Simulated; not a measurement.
**A low-energy model for RbMnF3 (cubic perovskite) (Pm-3m): bands, U and J**

Aim: U, U′ and J for the Mn d shell of RbMnF3 (cubic perovskite) (Pm-3m).

Main program and level: unnamed code; non-magnetic LDA, then constrained RPA, plane waves, PAW.

### Step 1. The structure

The structure is cubic, space group Pm-3m (No. 221). The conventional cell has a = 3.928 Å, b = 3.928 Å, c = 3.928 Å, α = 90.00°, β = 90.00°, γ = 90.00°. Nearest to Rb lie 12 F at 2.78 Å. Nearest to Mn lie 6 F at 1.96 Å. Nearest to F lie 2 Mn at 1.96 Å and 4 Rb at 2.78 Å. Farther neighbours and most contacts between anions are not listed.

As a file:

```cif
data_structure
_symmetry_space_group_name_H-M 'Pm-3m'
_symmetry_Int_Tables_number 221
_cell_length_a 3.9281
_cell_length_b 3.9281
_cell_length_c 3.9281
_cell_angle_alpha 90.000
_cell_angle_beta 90.000
_cell_angle_gamma 90.000
_cell_volume 60.61
loop_
_atom_site_label
_atom_site_type_symbol
_atom_site_symmetry_multiplicity
_atom_site_Wyckoff_symbol
_atom_site_fract_x
_atom_site_fract_y
_atom_site_fract_z
_atom_site_occupancy
Rb1 Rb 1 a 0.00000 0.00000 0.00000 1
Mn1 Mn 1 b 0.50000 0.50000 0.50000 1
F1 F 3 c 0.00000 0.50000 0.50000 1
```

The structure was relaxed with LDA. The structure type comes from a generator and need not be one that this composition takes. The structure was generated from a model, not taken from a measurement. The runs that relaxed it are not among those shown. The program's search for lower electronic states was switched off, so nothing shows that the state found is the lowest. The default PAW set here is soft_2. Its files were made with PBE.

### Step 2. LDA bands and orbital weights

This step: DFT, LDA, plane waves, PAW.

input.yaml

```yaml
crystal:
  lattice:
    - [0.0, -3.92807986, 0.0]
    - [0.0, 0.0, 3.92807986]
    - [-3.92807986, 0.0, 0.0]
  atoms:
    - { symbol: Rb, position: [0.0, 0.0, 0.0] }
    - { symbol: Mn, position: [0.5, 0.5, 0.5] }
    - { symbol: F, position: [0.5, 0.5, 0.0] }
    - { symbol: F, position: [0.5, 0.0, 0.5] }
    - { symbol: F, position: [0.0, 0.5, 0.5] }
kpoints:
  mp_grid: { grid: [6, 6, 6] }
  band_path:
    path:
      - [[0.0, 0.0, 0.0], [0.0, 0.5, 0.0], [0.5, 0.5, 0.0], [0.0, 0.0, 0.0], [0.5, 0.5, 0.5], [0.0, 0.5, 0.0]]
      - [[0.5, 0.5, 0.5], [0.5, 0.5, 0.0]]
    npoints: 10
hamiltonian:
  xc: lda
scf:
  occupations: { method: gaussian, width: 0.08 }
  n_extra_bands: 19
  max_iter: 150
  lower_state_search: "off"
output:
  eigenvalues: true
  forces: true
  stress: true
  fatbands: true
  write_density: true
  write_potential: true
  elf: true
  volumetric_format: npy
```

Started as:

```sh
$ dft run input.yaml --threads 4 --pin off --max-ram 9216MiB --backend cpu --events-out ev --progress --plain --runs-dir out
```

Numbers of over 12 decimals in the logs are rounded to 6 here.

The program printed:

```text
scf.n_extra_bands = 19 over 23 filled bands (N_el = 45.0): the run solves 42 bands
Engine: dft, aarch64-unknown-linux-gnu
Pseudopotentials: kind: paw
Pseudopotential: Rb, paw, valence charge 9, recommended cutoff 420 eV (normal), Rb.paw
Pseudopotential: Mn, paw, valence charge 15, recommended cutoff 420 eV (normal), Mn.paw
Pseudopotential: F, paw, valence charge 7, recommended cutoff 420 eV (normal), F.paw
Functional definition: SPW92
  exchange = slater_x
  correlation = pw_c
Crystal: 5 atoms, lattice volume = 60.610 Å³
Basis set: ecut = 420 eV, 1213 PW (Γ)
Bands: 42, of which v1, the nominal top of the filled ones, is band 23 counted from 1 (22 counted from 0)
Symmetry: 48 space group operations
Space group: Pm-3m (ITA 221), of the structure as read, at distance tolerance 3.9e-5 Å
k-points: 20 of 216
Non-local potential: Rb, projectors of the file, l = 0: 3, l = 1: 2, l = 2: 2
Non-local potential: Mn, projectors of the file, l = 0: 3, l = 1: 2, l = 2: 3, l = 3: 1
Non-local potential: F, projectors of the file, l = 0: 2, l = 1: 2, l = 2: 1
PAW form: soft (Blöchl's): semilocal exchange-correlation on the pseudo side does not see the compensation charge
PAW frozen core: Rb, regenerated for the run's functional, and the local potential with it (the file was generated under x = pbe(κ = 0.804, μ = 0.219515), c = pbe(β = 0.066725))
PAW frozen core: Mn, regenerated for the run's functional, and the local potential with it (the file was generated under x = pbe(κ = 0.804, μ = 0.219515), c = pbe(β = 0.066725))
PAW frozen core: F, regenerated for the run's functional, and the local potential with it (the file was generated under x = pbe(κ = 0.804, μ = 0.219515), c = pbe(β = 0.066725))
PAW one-centre angular grid: Rb, 110 points (default); XC on 64 Gauss nodes
PAW one-centre angular grid: Mn, 590 points (default); XC on 64 Gauss nodes
PAW one-centre angular grid: F, 110 points (default); XC on 64 Gauss nodes
Initial density: superposition of atomic densities (neutral atoms: chi_scale 0, normalization atom), corrected by the library's trained network
Initial wavefunctions: pseudopotential atomic-orbital guess
Functional: x = slater, c = lda
SCF iter   1: F=—  HF=-9395.282871 eV  |F-HF|=—  |Δ(HF+E_count)|=         —  Δρ=2.30e-2  dr2=1.98e-1  ethr=1.77e-3  ⟨swp⟩=6.0  Hψ=3854  notcnv=0  defer=147
preconditioner: auto → LDOS  [metal: Δε(μ)=0.012 eV  Ē_g=21.711 eV  σ=0.080 eV  W_gap=0.08  n_scr=18 (ndim 8)  ℏωp=29.0 eV  f_vac=0.024  D(μ)=6.93/eV (n_scr^D=92)  β→1.0]
SCF iter   2: F=—  HF=-9395.256721 eV  |F-HF|=—  |Δ(HF+E_count)|=   2.62e-2  Δρ=1.81e-2  dr2=9.47e-2  ethr=4.39e-4  ⟨swp⟩=2.1  Hψ=1523  notcnv=0  defer=233
SCF iter   3: F=—  HF=-9395.224368 eV  |F-HF|=—  |Δ(HF+E_count)|=   3.24e-2  Δρ=3.03e-3  dr2=4.95e-3  ethr=2.10e-4  ⟨swp⟩=2.0  Hψ=1187  notcnv=0  defer=233
SCF iter   4: F=—  HF=-9395.223500 eV  |F-HF|=—  |Δ(HF+E_count)|=   8.68e-4  Δρ=1.86e-3  dr2=2.05e-3  ethr=1.10e-5  ⟨swp⟩=2.5  Hψ=1031  notcnv=0  defer=231
SCF iter   5: F=—  HF=-9395.223130 eV  |F-HF|=—  |Δ(HF+E_count)|=   3.70e-4  Δρ=8.91e-4  dr2=5.25e-4  ethr=4.56e-6  ⟨swp⟩=1.8  Hψ=647  notcnv=0  defer=231
SCF iter   6: F=—  HF=-9395.223006 eV  |F-HF|=—  |Δ(HF+E_count)|=   1.24e-4  Δρ=2.26e-4  dr2=2.21e-5  ethr=1.17e-6  ⟨swp⟩=1.9  Hψ=657  notcnv=0  defer=231
SCF iter   7: F=—  HF=-9395.222991 eV  |F-HF|=—  |Δ(HF+E_count)|=   1.48e-5  Δρ=1.62e-5  dr2=8.56e-8  ethr=2.22e-10  ⟨swp⟩=15.3  Hψ=7283  notcnv=0
SCF iter   8: F=-9395.222991 eV  HF=-9395.222991 eV  |F-HF|=6.12e-9  |Δ(HF+E_count)|=   4.59e-8  Δρ=3.81e-6  dr2=7.00e-9  ethr=1.90e-10  ⟨swp⟩=6.5  Hψ=3904  notcnv=0
SCF 1 converged in 8 iterations: F = -9395.222991 eV  dr2 = 7.00e-9
  greatest PAW one-centre occupation: 1.002 electrons in one spin orbital (limit 2), on the Mn atom at site 1 (counted from 0), in its partial waves of l = 1
NSCF: frozen V_eff on 62 k-points
SCF converged after 8 iterations
Free energy (F): -9395.222991 eV
Harris-Foulkes:  -9395.222991 eV  (|F-HF|=6.12e-9)
Internal energy: -9395.201007 eV  (E = F + TS)
E sigma→0 (E₀):  -9395.211999 eV
Entropy (-TS):   -0.021984 eV (-4.397 meV/atom)
Fermi energy:    10.622786 eV
--- Per-component energies (eV) ---
  E_band       = -371.865237
  E_kinetic    = 1119.868038
  E_local      = -4549.144164  (includes V_loc(G=0)·N_el)
  E_nonlocal   = 657.348606
  E_hartree    = 1765.113716
  E_xc         = -476.812660
  E_vxc        = -585.689206  (∫ρ·V_xc dr)
  E_paw        = -4331.597489  (= ΣΔE_a)
  E_vpaw       = -544.482806  (= ΣTr[D̂ρ^β])
  E_aug_tail   = 0.006034  (compensation charges beyond the density's cutoff)
  E_ewald      = -3580.978056
  E_core_change = 0.994967  (= ΣΔE_core)
  E_smearing   = -0.021984  (= −TS)
  E_closure    = -0.000000  (closes the sum)
  Σ components = -9395.222991   (vs F -9395.222991, Δ=0.00e0)
--- Forces (eV/Å), atoms counted from 1 ---
  atom   1  Rb    -0.00000000     0.00000000     0.00000000
  atom   2  Mn    -0.00000000    -0.00000000     0.00000000
  atom   3  F     -0.00000000    -0.00000000     0.00000000
  atom   4  F     -0.00000000     0.00000000     0.00000000
  atom   5  F     -0.00000000     0.00000000     0.00000000
  max |Σ_I F_I| component: 1.40e-28 eV/Å
--- Stress (GPa, compression-positive) ---
        0.012069       0.000000      -0.000000
        0.000000       0.012069       0.000000
        0.000000       0.000000       0.012069
  P = ⅓ Tr σ = 0.0121 GPa (0.121 kbar)
--- Band table (eV; the first three rows and the last of 20) ---
  k-point 0: bands = [... 19 lower, 4.7169, 9.6240, 9.6240, 9.6240, 10.5279, 10.5279, 13.1593, 14.9765, ... 15 higher]
  k-point 1: bands = [... 19 lower, 4.6153, 9.6401, 9.8307, 9.8307, 10.5316, 10.8825, 13.7125, 15.2701, ... 15 higher]
  k-point 2: bands = [... 19 lower, 4.3869, 9.6727, 10.2295, 10.2295, 10.5380, 11.4373, 14.9413, 15.9008, ... 15 higher]
  k-point 19: bands = [... 19 lower, 4.8591, 10.8958, 10.8958, 10.8958, 12.8464, 12.8464, 15.7028, 15.7028, ... 15 higher]
```

Elapsed: 3.3 s, on 4 threads of Arm Neoverse V2, shared host; peak memory 0.38 GiB.

Numbers from this step:

```
pressure : 0.01207 GPa
```

The electronic bands at the labelled points (eV, zero at the Fermi level):

```
    point  band 20  band 21  band 22  band 23  band 24  band 25  band 26  band 27
        Γ    -5.91    -1.00    -1.00    -1.00    -0.09    -0.09     2.54     4.35
  halfway    -6.12    -0.97    -0.59    -0.59    -0.09     0.56     3.68     4.95
        X    -6.39    -0.93    -0.20    -0.20    -0.08     1.04     5.11     5.62
  halfway    -6.02    -0.56    -0.20     0.01     0.26     1.58     5.86     6.17
        M    -5.79    -0.20    -0.20     0.25     0.36     2.22     5.80     6.64
  halfway    -6.00    -0.58    -0.57    -0.30     0.20     1.05     4.54     5.58
        Γ    -5.91    -1.00    -1.00    -1.00    -0.09    -0.09     2.54     4.35
  halfway    -6.12    -0.30    -0.29    -0.29     1.04     1.04     5.00     6.34
        R    -5.76     0.27     0.27     0.27     2.22     2.22     5.08     5.08
  halfway    -6.02    -0.28     0.01     0.03     1.02     1.72     6.01     6.17
        X    -6.39    -0.93    -0.20    -0.20    -0.08     1.04     5.11     5.62
jump to R    -5.76     0.27     0.27     0.27     2.22     2.22     5.08     5.08
  halfway    -5.78     0.02     0.02     0.26     1.31     2.22     5.46     6.19
        M    -5.79    -0.20    -0.20     0.25     0.36     2.22     5.80     6.64
```

Of the projections kept (Mn 3d, F 2p), the largest for each band there; the rest of the weight can lie on other orbitals:

```
point    band 20     band 21     band 22     band 23     band 24     band 25    band 26    band 27
    Γ  F 2p 0.94  Mn 3d 0.98  Mn 3d 0.98  Mn 3d 0.98  Mn 3d 0.94  Mn 3d 0.94          -          -
    X  F 2p 0.99  Mn 3d 0.99  Mn 3d 0.91  Mn 3d 0.91  Mn 3d 0.94  Mn 3d 0.79  F 2p 0.08  F 2p 0.02
    M  F 2p 1.00  Mn 3d 0.91  Mn 3d 0.91  Mn 3d 0.88  Mn 3d 0.88  Mn 3d 0.74  F 2p 0.09  F 2p 0.02
    Γ  F 2p 0.94  Mn 3d 0.98  Mn 3d 0.98  Mn 3d 0.98  Mn 3d 0.94  Mn 3d 0.94          -          -
    R  F 2p 1.00  Mn 3d 0.88  Mn 3d 0.88  Mn 3d 0.88  Mn 3d 0.74  Mn 3d 0.74          -          -
    X  F 2p 0.99  Mn 3d 0.99  Mn 3d 0.91  Mn 3d 0.91  Mn 3d 0.94  Mn 3d 0.79  F 2p 0.08  F 2p 0.02
```

Valence density in the ac plane at fractional y = 0.500, with atoms of Mn and F within 0.2 Å of it. It is the smooth field of the valence electrons, not physical close to the nuclei.

Ten steps, logarithmic in the rise over the least value, from '0' (0 e/Å³) to '9' (25 e/Å³), each cell a mean:
```
00002577641000
00001355431000
00001223210000
21101122211011
44212355531134
76423688752246
87423699852357
76423689852257
54312466631235
22111233321112
10001122210000
00001344421000
00002467641000
00012578742000
```
Columns run along a (3.9 Å), rows up along c (3.9 Å). Atoms in or near the plane, at fractional coordinates: Mn at (0.50, 0.50), F at (0.50, 0.00), F at (0.00, 0.50).

ELF in the ac plane at fractional y = 0.500, with atoms of Mn and F within 0.2 Å of it. It is the smooth field of the valence electrons, not physical close to the nuclei.

Ten even steps from '0' (0.00) to '9' (0.89), each cell a mean:
```
00037886886100
00014788873000
21001345421001
65200110110136
88511333321278
78721588731488
57831599830586
78831589831488
88621455531378
76311111110147
32101233210013
00013688752000
00026887885100
00037875786200
```
Columns run along a (3.9 Å), rows up along c (3.9 Å). Atoms in or near the plane, at fractional coordinates: Mn at (0.50, 0.50), F at (0.50, 0.00), F at (0.00, 0.50).

### Step 3. Constrained RPA: Mn d, bands v3 to c2, 4×4×4 mesh, medium accuracy

Constrained RPA screens the interaction with every transition except those inside the target bands, which a later many-body model would treat itself.

This step: constrained RPA on LDA, plane waves, PAW.

input.yaml, the sections that differ from step 2:

```yaml
kpoints:
  mp_grid: { grid: [6, 6, 6] }
output:
  crpa:
    kmesh: [4, 4, 4]
    target_bands: [v3, c2]
    projections: [{ species: Mn, l: d, shell: 3 }]
  local_orbitals:
    kmesh: [8, 8, 8]
    orbitals: [{ species: Mn, l: d, shell: 3 }]
    window: { bands: [v3, c2] }
    seedname: lo
# crystal, hamiltonian, scf: as in step 2
```

The program printed:

```text
[...]
Crystal: 5 atoms, lattice volume = 60.610 Å³
Basis set: ecut = 420 eV, 1213 PW (Γ)
Bands: 42, of which v1, the nominal top of the filled ones, is band 23 counted from 1 (22 counted from 0)
Symmetry: 48 space group operations
[...]
k-points: 20 of 216
[...]
SCF iter   1: F=—  HF=-9395.282877 eV  |F-HF|=—  |Δ(HF+E_count)|=         —  Δρ=2.30e-2  dr2=1.98e-1  ethr=1.77e-3  ⟨swp⟩=6.0  Hψ=3854  notcnv=0  defer=147
[...]
SCF iter   7: F=-9395.222991 eV  HF=-9395.222991 eV  |F-HF|=1.49e-8  |Δ(HF+E_count)|=   4.61e-6  Δρ=1.62e-5  dr2=8.48e-8  ethr=2.22e-10  ⟨swp⟩=10.0  Hψ=5004  notcnv=0
SCF 1 converged in 7 iterations: F = -9395.222991 eV  dr2 = 8.48e-8
[...]
NSCF: frozen V_eff on 38 k-points
[...]
cRPA screening: q 1/64
cRPA screening: q 2/64
cRPA screening: q 8/64 (q-point 3)
cRPA screening: q 11/64 (q-point 6)
cRPA screening: q 23/64 (q-point 7)
cRPA screening: q 35/64 (q-point 11)
cRPA screening: q 38/64 (q-point 22)
cRPA screening: q 46/64 (q-point 23)
cRPA screening: q 58/64 (q-point 27)
cRPA screening: q 64/64 (q-point 43)
SCF converged after 7 iterations
Free energy (F): -9395.222991 eV
[...]
Internal energy: -9395.201007 eV  (E = F + TS)
E sigma→0 (E₀):  -9395.211999 eV
Entropy (-TS):   -0.021984 eV (-4.397 meV/atom)
Fermi energy:    10.622868 eV
[...]
--- Band table (eV; the first three rows and the last of 20) ---
  k-point 0: bands = [... 19 lower, 4.7169, 9.6241, 9.6241, 9.6241, 10.5280, 10.5280, 13.1593, 14.9764, ... 15 higher]
  k-point 1: bands = [... 19 lower, 4.6153, 9.6402, 9.8308, 9.8308, 10.5317, 10.8825, 13.7124, 15.2700, ... 15 higher]
  k-point 2: bands = [... 19 lower, 4.3868, 9.6728, 10.2296, 10.2296, 10.5381, 11.4374, 14.9412, 15.9007, ... 15 higher]
  k-point 19: bands = [... 19 lower, 4.8590, 10.8959, 10.8959, 10.8959, 12.8465, 12.8465, 15.7028, 15.7028, ... 15 higher]
--- cRPA (band scheme, projected local orbitals): target bands 21..25 (1-based), 5 Wannier function(s), 4×4×4 mesh, 50 bands' worth read of 55 solved, ecut_chi 136.0 eV, v(q+G=0) probe_charge, pair densities all_electron ---
  bands read: the sum over 50 bands ends inside a degenerate multiplet in 1 slot, whose members it reads at an even weight; the widest, k=42: bands 49 to 51 (counted from 1) at 2/3 each
  χ-basis size per q: N_G = 203..228
  window electrons = 5.0000, filled by tetrahedron_uncorrected; constrained ε̄⁻¹(q = 0, 0) head = 0.362437; min gauge Gram eig = 0.7405
  Kanamori averages over each shell's own Wannier functions (sites counted from 0, functions from 1):
    Site 1, 3D, 5 of 5 d orbitals (Wannier functions 1, 2, 3, 4, 5; wannier90's mr 1, 2, 3, 4, 5):
      screened: U = 6.8457 eV, U' = 5.7197 eV, J = 0.5711 eV
      screened d-shell averages: U_bar = F0 = 5.9449 eV, J_bar = 0.7963 eV
      screened, to within: U = 1.7e-2 eV, U' = 1.7e-2 eV, J = 1.1e-3 eV
      screened d-shell averages, to within: U_bar = 1.5e-2 eV, J_bar = 1.4e-3 eV
      bare: V = 20.5232 eV, V' = 19.0969 eV, J = 0.6947 eV
      bare d-shell averages: V_bar = F0 = 19.3822 eV, J_bar = 0.9800 eV
  Hermiticity witness max|P − P†| over intra, direct and exchange elements: 1.07e-14 eV (screened), 3.55e-15 eV (bare)
  Reality witness max|Im| over intra, direct and exchange elements: 6.89e-18 eV (screened), 2.09e-17 eV (bare)
```

The job ended after 57 s (4 threads; peak memory 0.58 GiB).

Numbers from this step:

| Quantity | Value |
| --- | --- |
| U | 6.846 eV |
| U prime (inter-orbital) | 5.720 eV |
| J | 0.5711 eV |
| bare V | 20.52 eV |
| bare J | 0.6947 eV |
| stated bound on U | 0.01618 eV |
| U over bare V | 0.3336 |
| electrons in the window | 5.000 |
| head of the constrained inverse dielectric matrix | 0.3624 |
| least eigenvalue of the projection's overlap | 0.7405 |
| target functions | 5 |
| bands in the sums | 50 |
| r.m.s. miss of the model bands | 3.43e-5 eV |
| width of the target bands | 3.223 eV |
| weight of the projected orbitals in the window | 0.8866 |

On the Mn d shell, screening brings the on-site interaction from 20.5 eV down to U = 6.85 eV.

Kanamori averages over each shell's functions. Crpa shells, by row:

```
site  element  shell  orbitals  U (eV)  U' (eV)  J (eV)  bare V (eV)  bare V' (eV)  bare J (eV)  bound on U (eV)
   2       Mn     3D         5   6.846     5.72  0.5711        20.52          19.1       0.6947          0.01617
```

Density-density elements U_iijj, eV. U matrix, by row:

```
   orbital  Mn2 dz2  Mn2 dxz  Mn2 dyz  Mn2 dx2-y2  Mn2 dxy
   Mn2 dz2    6.856    5.928    5.928       5.491    5.496
   Mn2 dxz    5.928    6.839    5.667        5.64    5.667
   Mn2 dyz    5.928    5.667    6.839        5.64    5.667
Mn2 dx2-y2    5.491     5.64     5.64       6.856    6.072
   Mn2 dxy    5.496    5.667    5.667       6.072    6.839
```

Exchange elements U_ijji, eV. J matrix, by row:

```
   orbital  Mn2 dz2  Mn2 dxz  Mn2 dyz  Mn2 dx2-y2  Mn2 dxy
   Mn2 dz2        -    0.458    0.458       0.682    0.693
   Mn2 dxz    0.458        -    0.603       0.615    0.603
   Mn2 dyz    0.458    0.603        -       0.615    0.603
Mn2 dx2-y2    0.682    0.615    0.615           -     0.38
   Mn2 dxy    0.693    0.603    0.603        0.38        -
```

Projected local orbitals of the target window. Electronic bands along the path, in eV, zero at the Fermi level; # counts the bands kept:

```
    point     #1     #2     #3     #4     #5
        Γ  -1.00  -1.00  -1.00  -0.09  -0.09
  halfway  -0.97  -0.59  -0.59  -0.09   0.56
        X  -0.93  -0.20  -0.20  -0.08   1.04
  halfway  -0.56  -0.20   0.01   0.26   1.58
        M  -0.20  -0.20   0.25   0.36   2.22
  halfway  -0.58  -0.57  -0.30   0.20   1.05
        Γ  -1.00  -1.00  -1.00  -0.09  -0.09
  halfway  -0.30  -0.29  -0.29   1.04   1.04
        R   0.27   0.27   0.27   2.22   2.22
  halfway  -0.28   0.01   0.03   1.02   1.72
        X  -0.93  -0.20  -0.20  -0.08   1.04
jump to R   0.27   0.27   0.27   2.22   2.22
  halfway   0.02   0.02   0.26   1.31   2.22
        M  -0.20  -0.20   0.25   0.36   2.22
```

The same for Kohn-Sham, solved directly:

```
point     #1     #2     #3     #4     #5
    Γ  -1.00  -1.00  -1.00  -0.09  -0.09
    X  -0.93  -0.20  -0.20  -0.08   1.04
    M  -0.20  -0.20   0.25   0.36   2.22
    Γ  -1.00  -1.00  -1.00  -0.09  -0.09
    R   0.27   0.27   0.27   2.22   2.22
    X  -0.93  -0.20  -0.20  -0.08   1.04
    R   0.27   0.27   0.27   2.22   2.22
    M  -0.20  -0.20   0.25   0.36   2.22
```

The first set of electronic bands as a text plot (rows in eV):

```
    2.2 |             ***                    *****        *******
    2.0 |            *   *                  *    **
    1.9 |                                          *       *
    1.8 |           *     *                *      * *
    1.6 |                                                   *
    1.5 |                                            *
    1.4 |          *       **            **        *  *      *
    1.2 |         *                                    *
    1.1 |      ***           *          *           *   **
    0.9 |
    0.8 |     *                                               *
    0.7 |    *                *        *             *
    0.5 |   *                                                  *
    0.4 |             ***      *     **               *         *
    0.3 |           ** ******                *****        *******
    0.1 |  *      *****  *   ** *   *       *    ***   *   **
    0.0 |**      * *      *    *** *       *      * **  *    *
   -0.1 |**********        **    **      **        * *****    ***
   -0.3 |      ***********   *          *           *    *
   -0.4 |     *     **    ***
   -0.5 |   **               **        *             *
   -0.7 |          *          **     **               *
   -0.8 |  *      *            **   *                  *
   -0.9 |*********              ****                    **
         Γ      X      M          Γ            R        X|R     M
```

Onsite levels, by row:

```
   orbital  level less Fermi level (eV)
   Mn2 dz2                       0.9798
   Mn2 dxz                      -0.2809
   Mn2 dyz                      -0.2809
Mn2 dx2-y2                       0.9798
   Mn2 dxy                      -0.2809
```

Largest distinct elements between sites. Hoppings, by row:

```
      from          to    cell  distance (Å)   t (eV)
   Mn2 dz2     Mn2 dz2   0 1 0         3.928  -0.3797
Mn2 dx2-y2  Mn2 dx2-y2  -1 0 0         3.928  -0.2853
Mn2 dx2-y2     Mn2 dz2   1 0 0         3.928  -0.1635
   Mn2 dxy     Mn2 dxy   0 0 1         3.928  -0.1508
   Mn2 dz2     Mn2 dz2   0 0 1         3.928  -0.0965
Mn2 dx2-y2  Mn2 dx2-y2   1 0 1         5.555   0.0345
   Mn2 dz2     Mn2 dz2  0 1 -1         5.555   0.0226
   Mn2 dz2  Mn2 dx2-y2  0 1 -1         5.555  -0.0205
   Mn2 dyz     Mn2 dyz   1 1 0         5.555   -0.019
   Mn2 dz2     Mn2 dz2   0 2 0         7.856  -0.0175
   Mn2 dxy     Mn2 dz2  1 0 -1         5.555   0.0141
Mn2 dx2-y2  Mn2 dx2-y2   2 0 0         7.856  -0.0131
```

(Part 1 of 2 ends here.)

[Paths, hosts, dates, memory and timing lines, banners, echoed tables and standing remarks are left out of the program output.]

[Logs are printed without paths, hosts, clocks, repeated set-up lines and the standing remarks that a program may print on its own settings, such as how far it seeks lower states.]

[Runs of the session that timed out or met a known fault of the program may be left out.]

[Hosts, paths, dates, database ids (printed as entryN), source tags and the programs' standing remarks are cut or masked in the printed files.]
